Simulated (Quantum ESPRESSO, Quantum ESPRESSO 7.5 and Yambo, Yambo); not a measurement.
**Quasiparticle gap of BiTeI (1T monolayer (Janus)) in Yambo**

How does a plane-wave GW calculation on BiTeI (1T monolayer (Janus)) run from the first input to the gap?

Main program and level: Quantum ESPRESSO 7.5 and Yambo 5.3.0; PBE and many-body steps on it, plane waves.

## (1) The structure

The cell holds 3 atoms: 1 Bi, 1 Te and 1 I. Cell: a = 4.427 Å, b = 4.427 Å, c = 16.000 Å, α = 90.0°, β = 90.0°, γ = 120.0°. Vacuum lies along c.

As a file:

```cif
data_structure
_symmetry_space_group_name_H-M 'P 1'
_symmetry_Int_Tables_number 1
_cell_length_a 4.4267
_cell_length_b 4.4267
_cell_length_c 16.0000
_cell_angle_alpha 90.000
_cell_angle_beta 90.000
_cell_angle_gamma 120.000
_cell_volume 271.52
loop_
_atom_site_label
_atom_site_type_symbol
_atom_site_fract_x
_atom_site_fract_y
_atom_site_fract_z
_atom_site_occupancy
Bi1 Bi 0.00000 0.00000 0.50756 1
Te2 Te 0.33333 0.66667 0.61415 1
I3 I 0.66667 0.33333 0.37829 1
```

The structure was relaxed with PBE. The runs that relaxed it are not among those shown. Spin-orbit coupling is left out unless a step names it.

## (2) Ground state

This step: Quantum ESPRESSO 7.5; DFT, PBE, plane waves, norm-conserving pseudopotentials.

The ground-state density comes first.

Input file pw.in:

```
&control
  calculation = 'scf'
  prefix = 'x'
  outdir = 'o'
  pseudo_dir = 'pseudo'
/
&system
  ibrav = 0
  nat = 3
  ntyp = 3
  ecutwfc = 88.0
  nbnd = 41
  force_symmorphic = .true.
/
&electrons
  conv_thr = 1e-10
  electron_maxstep = 80
  mixing_beta = 0.5
/
ATOMIC_SPECIES
  Bi 208.98 Bi.upf
  Te 127.6 Te.upf
  I 126.9 I.upf
CELL_PARAMETERS angstrom
  4.4266797409 0.0000000003 0.0000000000
  -2.2133398707 3.8336171099 0.0000000000
  0.0000000000 0.0000000000 16.0000000000
ATOMIC_POSITIONS crystal
  Bi 0.0000000000 0.0000000000 0.5075591276
  Te 0.3333333333 0.6666666667 0.6141496707
  I 0.6666666667 0.3333333333 0.3782912017
K_POINTS automatic
  9 9 1 0 0 0
```

The run is started by

```
> OMP_NUM_THREADS=1 mpirun -n 8 pw.x -nk 8 -in pw.in > pw.out
```

The log of the run:

```text
Program PWSCF v.7.5 starts

     This program is part of the open-source Quantum ESPRESSO suite
     for quantum simulation of materials; please cite
         "P. Giannozzi et al., J. Phys.:Condens. Matter 21 395502 (2009);
         "P. Giannozzi et al., J. Phys.:Condens. Matter 29 465901 (2017);
         "P. Giannozzi et al., J. Chem. Phys. 152 154105 (2020);
     in publications or presentations arising from this work. More details at
     Message from routine setup:
     using ibrav=0 with symmetry is DISCOURAGED, use correct ibrav instead

     G-vector sticks info

     bravais-lattice index     =            0
     lattice parameter (alat)  =       8.3652  a.u.
     unit-cell volume          =    1832.3289 (a.u.)^3
     number of atoms/cell      =            3
     number of atomic types    =            3
     number of electrons       =        72.00
     number of Kohn-Sham states=           41
     kinetic-energy cutoff     =      88.0000  Ry
     charge density cutoff     =     352.0000  Ry
     scf convergence threshold =      1.0E-10
     mixing beta               =       0.5000
     number of iterations used =            8  plain     mixing
     Exchange-correlation= PBE
                           (   1   4   3   4   0   0   0)

     celldm(1)=   8.365212  celldm(2)=   0.000000  celldm(3)=   0.000000
     celldm(4)=   0.000000  celldm(5)=   0.000000  celldm(6)=   0.000000

     crystal axes: (cart. coord. in units of alat)
               a(1) = (   1.000000   0.000000   0.000000 )
               a(2) = (  -0.500000   0.866025   0.000000 )
               a(3) = (   0.000000   0.000000   3.614447 )

     reciprocal axes: (cart. coord. in units 2 pi/alat)
               b(1) = (  1.000000  0.577350 -0.000000 )
               b(2) = ( -0.000000  1.154701  0.000000 )
               b(3) = (  0.000000 -0.000000  0.276667 )
     Pseudo is Norm-conserving + core correction, Zval = 23.0
     Generated using ONCVPSP code by D. R. Hamann
     Using radial grid of 1484 points,  7 beta functions with:
     Pseudo is Norm-conserving + core correction, Zval = 24.0
     Generated using ONCVPSP code by D. R. Hamann
     Using radial grid of 1294 points,  8 beta functions with:
     Pseudo is Norm-conserving + core correction, Zval = 25.0
     Generated using ONCVPSP code by D. R. Hamann
     Using radial grid of 1188 points,  8 beta functions with:
     Bi               23.00   208.98000     Bi( 1.00)
     Te               24.00   127.60000     Te( 1.00)
     I                25.00   126.90000     I ( 1.00)

      6 Sym. Ops. (no inversion) found

   Cartesian axes

     site n.     atom                  positions (alat units)
         1        Bi     tau(   1) = (   0.0000000   0.0000000   1.8345456  )
         2        Te     tau(   2) = (  -0.0000000   0.5773503   2.2198115  )
         3        I      tau(   3) = (   0.5000000   0.2886751   1.3673136  )

     number of k points=    12
                       cart. coord. in units 2pi/alat
        k(    1) = (   0.0000000   0.0000000   0.0000000), wk =   0.0246914
        k(    2) = (  -0.0000000   0.1283001   0.0000000), wk =   0.1481481
        k(    3) = (  -0.0000000   0.2566001   0.0000000), wk =   0.1481481
        k(    4) = (  -0.0000000   0.3849002   0.0000000), wk =   0.1481481
        k(    5) = (  -0.0000000   0.5132002   0.0000000), wk =   0.1481481
        k(    6) = (   0.1111111   0.1924501   0.0000000), wk =   0.1481481
        k(    7) = (   0.1111111   0.3207501   0.0000000), wk =   0.2962963
        k(    8) = (   0.1111111   0.4490502   0.0000000), wk =   0.2962963
        k(    9) = (   0.1111111   0.5773503   0.0000000), wk =   0.1481481
        k(   10) = (   0.2222222   0.3849002   0.0000000), wk =   0.1481481
        k(   11) = (   0.2222222   0.5132002   0.0000000), wk =   0.2962963
        k(   12) = (   0.3333333   0.5773503   0.0000000), wk =   0.0493827

     Dense  grid:   203983 G-vectors     FFT dimensions: (  50,  50, 192)

     Initial potential from superposition of free atoms

     starting charge      71.9989, renormalised to      72.0000
     Starting wfcs are   39 randomized atomic wfcs +    2 random wfcs

     per-process dynamical memory:   171.7 Mb

     Self-consistent Calculation

     iteration #  1     ecut=    88.00 Ry     beta= 0.50

     Threshold (ethr) on eigenvalues was too large:
     Diagonalizing with lowered threshold

     total energy              =   -1651.04845063 Ry
     estimated scf accuracy    <       0.08230365 Ry

     iteration #  2     ecut=    88.00 Ry     beta= 0.50

     total energy              =   -1651.06025345 Ry
     estimated scf accuracy    <       0.08425175 Ry

     iteration #  3     ecut=    88.00 Ry     beta= 0.50

     total energy              =   -1651.07310850 Ry
     estimated scf accuracy    <       0.02477520 Ry

     iteration #  4     ecut=    88.00 Ry     beta= 0.50

     total energy              =   -1651.07695906 Ry
     estimated scf accuracy    <       0.00659700 Ry

     iteration #  5     ecut=    88.00 Ry     beta= 0.50

     total energy              =   -1651.07772061 Ry
     estimated scf accuracy    <       0.00015739 Ry

     iteration #  6     ecut=    88.00 Ry     beta= 0.50

     total energy              =   -1651.07773696 Ry
     estimated scf accuracy    <       0.00001087 Ry

     iteration #  7     ecut=    88.00 Ry     beta= 0.50

     total energy              =   -1651.07773883 Ry
     estimated scf accuracy    <       0.00000069 Ry

     iteration #  8     ecut=    88.00 Ry     beta= 0.50

     total energy              =   -1651.07773899 Ry
     estimated scf accuracy    <       0.00000005 Ry

     iteration #  9     ecut=    88.00 Ry     beta= 0.50

     total energy              =   -1651.07773900 Ry
     estimated scf accuracy    <          4.7E-09 Ry

     iteration # 10     ecut=    88.00 Ry     beta= 0.50

     total energy              =   -1651.07773900 Ry
     estimated scf accuracy    <          1.6E-10 Ry

     iteration # 11     ecut=    88.00 Ry     beta= 0.50

     End of self-consistent calculation

          k = 0.0000 0.0000 0.0000 ( 25531 PWs)   bands (ev):

  -174.3246-158.4081-153.1216-121.2885-121.2654-121.2654-108.4371-108.4371
  -108.4129 -91.2014 -91.1998 -91.1998 -43.9466 -43.9409 -43.9409 -43.9218
   -43.9218 -35.6974 -35.6974 -35.6758 -35.6758 -35.6669 -22.4573 -22.4573
   -22.4536 -22.4487 -22.4487 -12.4166 -11.0740  -7.9957  -1.5893  -0.9942
    -0.9942  -0.3834  -0.3678  -0.3678   1.5470   2.2813   2.2813   5.1371
     5.6810

          k =-0.0000 0.1283 0.0000 ( 25621 PWs)   bands (ev):

  -174.3246-158.4082-153.1216-121.2885-121.2654-121.2654-108.4372-108.4372
  -108.4129 -91.2014 -91.1998 -91.1998 -43.9479 -43.9421 -43.9415 -43.9232
   -43.9230 -35.6976 -35.6975 -35.6760 -35.6759 -35.6670 -22.4581 -22.4561
   -22.4528 -22.4494 -22.4487 -12.3347 -11.0271  -8.0853  -1.8657  -1.3621
    -1.2010  -0.8082  -0.3716  -0.0237   1.8963   2.4194   2.4618   5.3400
     5.7125

          k =-0.0000 0.2566 0.0000 ( 25590 PWs)   bands (ev):

  -174.3246-158.4082-153.1216-121.2885-121.2654-121.2654-108.4372-108.4371
  -108.4129 -91.2014 -91.1998 -91.1998 -43.9478 -43.9417 -43.9412 -43.9226
   -43.9223 -35.6975 -35.6971 -35.6759 -35.6759 -35.6669 -22.4604 -22.4533
   -22.4518 -22.4498 -22.4484 -12.1052 -10.8974  -8.3607  -2.5853  -1.8218
    -1.5932  -1.0047  -0.4490  -0.1553   2.1195   2.8227   3.1137   5.5495
     5.8240

          k =-0.0000 0.3849 0.0000 ( 25550 PWs)   bands (ev):

     [... further k-points ...]

     highest occupied, lowest unoccupied level (ev):     0.0126    1.5470

!    total energy              =   -1651.07773900 Ry
     estimated scf accuracy    <          2.3E-11 Ry

     The total energy is the sum of the following terms:
     one-electron contribution =   -3510.53627947 Ry
     hartree contribution      =    1693.89565891 Ry
     xc contribution           =    -223.07879458 Ry
     ewald contribution        =     388.64167614 Ry

     convergence has been achieved in  11 iterations

     XML data file, charge density, pseudopotentials, collected wavefunctions

=------------------------------------------------------------------------------=
   JOB DONE.
=------------------------------------------------------------------------------=
```

It took 62 s on 8 MPI ranks of Arm Neoverse V2, shared host; peak memory 2.1 GiB; 6.8 min of CPU time.

This step gave:

* total energy: -22464.0570 eV
* gap: 1.534 eV
* k of the valence top: 0.1111, 0.1111, 0
* k of the conduction bottom: 0, 0, 0
* least direct gap: 1.915 eV

The gap is indirect, with the least direct gap 0.38 eV higher.

## (3) Bands along the symmetry lines

The cheap functional maps the bands first; the places of the edges decide which points the dearer methods must see.

Input file pw.in:

```
&control
  calculation = 'bands'
  prefix = 'x'
  outdir = 'o'
  pseudo_dir = 'pseudo'
/
&system
  ibrav = 0
  nat = 3
  ntyp = 3
  ecutwfc = 88.0
  nbnd = 42
  force_symmorphic = .true.
/
&electrons
  conv_thr = 1e-9
  electron_maxstep = 80
  diago_full_acc = .true.
  diago_thr_init = 5e-6
/
ATOMIC_SPECIES
  Bi 208.98 Bi.upf
  Te 127.6 Te.upf
  I 126.9 I.upf
CELL_PARAMETERS angstrom
  4.4266797409 0.0000000003 0.0000000000
  -2.2133398707 3.8336171099 0.0000000000
  0.0000000000 0.0000000000 16.0000000000
ATOMIC_POSITIONS crystal
  Bi 0.0000000000 0.0000000000 0.5075591276
  Te 0.3333333333 0.6666666667 0.6141496707
  I 0.6666666667 0.3333333333 0.3782912017
K_POINTS crystal
  25
  0.00000000 0.00000000 0.00000000 1
  0.06250000 0.00000000 0.00000000 1
  0.12500000 0.00000000 0.00000000 1
  0.18750000 0.00000000 0.00000000 1
  0.25000000 0.00000000 0.00000000 1
  0.31250000 0.00000000 0.00000000 1
  0.37500000 0.00000000 0.00000000 1
  0.43750000 0.00000000 0.00000000 1
  0.50000000 0.00000000 0.00000000 1
  0.47916667 0.04166667 0.00000000 1
  0.45833333 0.08333333 0.00000000 1
  0.43750000 0.12500000 0.00000000 1
  0.41666666 0.16666666 0.00000000 1
  0.39583333 0.20833333 0.00000000 1
  0.37500000 0.25000000 0.00000000 1
  0.35416666 0.29166666 0.00000000 1
  0.33333333 0.33333333 0.00000000 1
  0.29166666 0.29166666 0.00000000 1
  0.25000000 0.25000000 0.00000000 1
  0.20833333 0.20833333 0.00000000 1
  0.16666666 0.16666666 0.00000000 1
  0.12500000 0.12500000 0.00000000 1
  0.08333333 0.08333333 0.00000000 1
  0.04166667 0.04166667 0.00000000 1
  0.00000000 0.00000000 0.00000000 1
```

The log of the run:

```text
[banner, memory and clock lines left out]
Program PWSCF v.7.5 starts

     Atomic positions and unit cell read from directory:
     o/x.save/

     Message from routine setup:
     using ibrav=0 with symmetry is DISCOURAGED, use correct ibrav instead

     G-vector sticks info

     bravais-lattice index     =            0
     lattice parameter (alat)  =       8.3652  a.u.
     unit-cell volume          =    1832.3289 (a.u.)^3
     number of atoms/cell      =            3
     number of atomic types    =            3
     number of electrons       =        72.00
     number of Kohn-Sham states=           42
     kinetic-energy cutoff     =      88.0000  Ry
     charge density cutoff     =     352.0000  Ry
     Exchange-correlation= PBE
                           (   1   4   3   4   0   0   0)

     celldm(1)=   8.365212  celldm(2)=   0.000000  celldm(3)=   0.000000
     celldm(4)=   0.000000  celldm(5)=   0.000000  celldm(6)=   0.000000

     crystal axes: (cart. coord. in units of alat)
               a(1) = (   1.000000   0.000000   0.000000 )
               a(2) = (  -0.500000   0.866025   0.000000 )
               a(3) = (   0.000000   0.000000   3.614447 )

     reciprocal axes: (cart. coord. in units 2 pi/alat)
               b(1) = (  1.000000  0.577350 -0.000000 )
               b(2) = ( -0.000000  1.154701  0.000000 )
               b(3) = (  0.000000 -0.000000  0.276667 )
     Pseudo is Norm-conserving + core correction, Zval = 23.0
     Generated using ONCVPSP code by D. R. Hamann
     Using radial grid of 1484 points,  7 beta functions with:
     Pseudo is Norm-conserving + core correction, Zval = 24.0
     Generated using ONCVPSP code by D. R. Hamann
     Using radial grid of 1294 points,  8 beta functions with:
     Pseudo is Norm-conserving + core correction, Zval = 25.0
     Generated using ONCVPSP code by D. R. Hamann
     Using radial grid of 1188 points,  8 beta functions with:
     Bi               23.00   208.98000     Bi( 1.00)
     Te               24.00   127.60000     Te( 1.00)
     I                25.00   126.90000     I ( 1.00)

      6 Sym. Ops. (no inversion) found

   Cartesian axes

     site n.     atom                  positions (alat units)
         1        Bi     tau(   1) = (   0.0000000   0.0000000   1.8345456  )
         2        Te     tau(   2) = (  -0.0000000   0.5773503   2.2198115  )
         3        I      tau(   3) = (   0.5000000   0.2886751   1.3673136  )

     number of k points=    25
                       cart. coord. in units 2pi/alat
        k(    1) = (   0.0000000   0.0000000   0.0000000), wk =   0.0800000
        k(    2) = (   0.0625000   0.0360844   0.0000000), wk =   0.0800000
        k(    3) = (   0.1250000   0.0721688   0.0000000), wk =   0.0800000
[...]
[... 13 further rows ...]
        k(   24) = (   0.0416667   0.0721688   0.0000000), wk =   0.0800000
        k(   25) = (   0.0000000   0.0000000   0.0000000), wk =   0.0800000

     Dense  grid:   203983 G-vectors     FFT dimensions: (  50,  50, 192)

     The potential is recalculated from file :
     o/x.save/charge-density

     Starting wfcs are   39 randomized atomic wfcs +    3 random wfcs

     Band Structure Calculation

     End of band structure calculation

          k = 0.0000 0.0000 0.0000 ( 25531 PWs)   bands (ev):

  -174.3246-158.4081-153.1216-121.2885-121.2654-121.2654-108.4371-108.4371
  -108.4129 -91.2014 -91.1998 -91.1998 -43.9465 -43.9409 -43.9409 -43.9218
   -43.9218 -35.6974 -35.6974 -35.6758 -35.6758 -35.6669 -22.4573 -22.4573
   -22.4536 -22.4487 -22.4487 -12.4166 -11.0740  -7.9957  -1.5893  -0.9941
[...]
5.6809   6.4834

          k = 0.0625 0.0361 0.0000 ( 25581 PWs)   bands (ev):

  -174.3246-158.4081-153.1216-121.2885-121.2654-121.2654-108.4371-108.4371
[...]
5.6936   6.5532

          k = 0.1250 0.0722 0.0000 ( 25613 PWs)   bands (ev):

  -174.3246-158.4081-153.1216-121.2885-121.2654-121.2654-108.4371-108.4371
[...]
5.7173   6.3848

[...]
k = 0.0417 0.0722 0.0000 ( 25599 PWs)   bands (ev):

  -174.3246-158.4081-153.1216-121.2885-121.2654-121.2654-108.4371-108.4371
[...]
5.6975   6.5576

          k = 0.0000 0.0000 0.0000 ( 25531 PWs)   bands (ev):

  -174.3246-158.4081-153.1216-121.2885-121.2654-121.2654-108.4371-108.4371
[...]
-22.4536 -22.4487 -22.4487 -12.4166 -11.0740  -7.9957  -1.5893  -0.9941
    -0.9941  -0.3834  -0.3678  -0.3678   1.5470   2.2813   2.2813   5.1371
     5.6809   6.4834

     XML data file, pseudopotentials, collected wavefunctions
```

The job ended after 27 s (8 MPI ranks; peak memory 1.9 GiB).

This step gave:

```yaml
gap: 1.524 eV
k_of_the_valence_top: 0.0833, 0.0833, 0
k_of_the_conduction_bottom: 0, 0, 0
least_direct_gap: 1.889 eV
```

The gap is 1.524 eV, −0.010 eV from the run before at this level.

Electronic bands along the path, in eV, zero at the top of the highest filled band:

| point | band 33 | band 34 | band 35 | band 36 | band 37 | band 38 | band 39 | band 40 |
| --- | --- | --- | --- | --- | --- | --- | --- | --- |
| Γ | -1.02 | -0.41 | -0.39 | -0.39 | 1.52 | 2.26 | 2.26 | 5.11 |
| halfway | -1.71 | -1.02 | -0.50 | -0.29 | 2.16 | 2.88 | 3.21 | 5.48 |
| M | -2.17 | -1.22 | -0.72 | -0.68 | 2.33 | 3.19 | 3.37 | 5.02 |
| halfway | -2.39 | -1.09 | -0.99 | -0.46 | 2.88 | 3.08 | 3.44 | 5.55 |
| K | -2.86 | -1.11 | -0.96 | -0.48 | 2.94 | 3.35 | 3.65 | 6.78 |
| halfway | -1.69 | -1.05 | -0.78 | -0.11 | 2.44 | 2.97 | 3.20 | 5.65 |
| Γ | -1.02 | -0.41 | -0.39 | -0.39 | 1.52 | 2.26 | 2.26 | 5.11 |

(Part 1 of 3 ends here.)

[Paths, hosts, dates, memory and timing lines, banners, echoed tables and standing remarks are left out of the program output.]

[Logs are printed without paths, hosts, clocks, repeated set-up lines and the standing remarks that a program may print on its own settings, such as how far it seeks lower states.]

[Runs of the session that timed out or met a known fault of the program may be left out.]

[Hosts, paths, dates, database ids (printed as entryN), source tags and the programs' standing remarks are cut or masked in the printed files.]
